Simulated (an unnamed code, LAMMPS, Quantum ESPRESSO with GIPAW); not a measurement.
# Si3B4Na6O15: which units give the 11B lines?

The model is a borosilicate glass of 28 atoms, Si3B4Na6O15, relaxed by DFT. Its 11B parameters were calculated by GIPAW (PBE, shifts against BF3·OEt2), field gradients by PAW.

Simulated spectrum: 11B fast MAS, 11.7 T (159.9 MHz), central transition to second order, lines broadened by 0.6 ppm; rigid lattice, with dipolar and J couplings and satellite transitions left out.

δ (ppm), intensity and a bar:
```
     18.9       0.00 
     18.1       0.00 
     17.4       0.00 
     16.6       0.01 
     15.8       0.07 ##
     15.0       0.21 ######
     14.2       0.27 ########
     13.5       0.69 #####################
     13.1       0.88 ###########################
     12.7       0.72 ######################
     11.9       0.52 ################
     11.1       0.46 ##############
     10.3       0.43 #############
      9.6       0.43 #############
      8.8       0.65 ###################
      8.0       0.86 ##########################
      7.5       1.00 ##############################
      7.2       0.95 #############################
      6.4       0.78 ########################
      5.8       0.84 #########################
      5.7       0.82 #########################
      4.9       0.39 ############
      4.1       0.36 ###########
      3.3       0.41 ############
      2.8       0.49 ###############
      2.5       0.46 ##############
      1.8       0.65 ###################
      1.2       0.89 ###########################
      1.0       0.84 #########################
      0.2       0.56 #################
     -0.6       0.50 ###############
     -1.3       0.55 ################
     -1.9       0.67 ####################
     -2.1       0.59 ##################
     -2.9       0.12 ####
     -3.7       0.07 ##
     -4.5       0.06 ##
     -5.2       0.02 
     -6.0       0.00 
     -6.8       0.00 
     -7.6       0.00 
     -8.3       0.00
```

Well-separated maxima, weaker and overlapping ones left out (ppm: height): 13.1: 0.88, 7.5: 1.00, 5.8: 0.84, 2.8: 0.49, 1.2: 0.89, -1.9: 0.67.

```tsv
line	δ_iso (ppm)	span on the shift scale (ppm)	|C_Q| (MHz)	η_Q
1	16.9	27.2	2.56	0.26
2	15.6	3.8	2.58	0.05
3	10.0	20.0	2.26	0.22
4	2.6	60.8	1.77	0.16
```

**Question.** What surrounds the B atoms behind each line?

In the model: B[3]: lines 1, 2, 3; B[4]: line 4. The classes stand apart in shift or in quadrupolar coupling.

```tsv
atom	surroundings	further	mean bond (Å)	bridge angle (°)	δ_iso (ppm)
B5	B[3]	next 1 B, 2 Si	1.389	128	16.9
B4	B[3]	next 1 B, 2 Si	1.380	134	15.6
B6	B[3]	next 1 B, 2 Si	1.381	141	10.0
B7	B[4]	next 1 B, 2 Si	1.517	132	2.6
```

Higher coordination shields B: the mean shift drops by 12 ppm for each further neighbour, judged on single atoms in some classes. A cell this small, quenched at 100 K/ps, samples local units but gives no reliable shares of them. Strain and the lack of motion tend to raise the couplings of tetrahedral and modifier sites above measured ones. Four-coordinate boron with a non-bridging oxygen, which this model holds, is rare in real glasses and comes from the quench potential. The relaxation stopped short of its force tolerance, so the values carry some ppm of added noise. The response used a single k-point, (¼, ¼, ¼). In tests on three oxide cells of about 25 atoms that left errors of 1 to 3.5 ppm on Si and Al, under 1 ppm on B, Li and H and 5 to 12 ppm on O (r.m.s., against a shifted 2×2×2 mesh); other nuclei were not tested. Spans missed by up to 10 ppm on Si and Al and by tens of ppm on O, so none are given for anions. The reference line of 11B has a scatter of 0.18 ppm.

Measured cost of this study's runs, whether or not they are used above (Na6Si3B4O15, 28 atoms), on shared hosts:

| program | run | level | k-mesh | cutoff | hardware | wall time |
| --- | --- | --- | --- | --- | --- | --- |
| unnamed code | cell relaxation | PBE | 1×1×1 | 420 eV | 4 threads of Arm Neoverse V2 | 22 s |
| unnamed code | SCF and fields at the nuclei | PBE | 2×2×2 | 420 eV | 2 threads of Intel Xeon at 2.30GHz | 12 s |

Each time is that of one step. Some steps read the files of earlier runs, which need not all be listed here.

[Logs are printed without paths, hosts, clocks, repeated set-up lines and the standing remarks that a program may print on its own settings, such as how far it seeks lower states.]

[Hosts, paths, dates, database ids (printed as entryN), source tags and the programs' standing remarks are cut or masked in the printed files.]

[Where a shifted k mesh is named, it is that of the shielding runs; field gradients and relaxations by the unnamed code can have run on the unshifted mesh.]

[This study's Quantum ESPRESSO runs used a patched development version (8.0dev).]
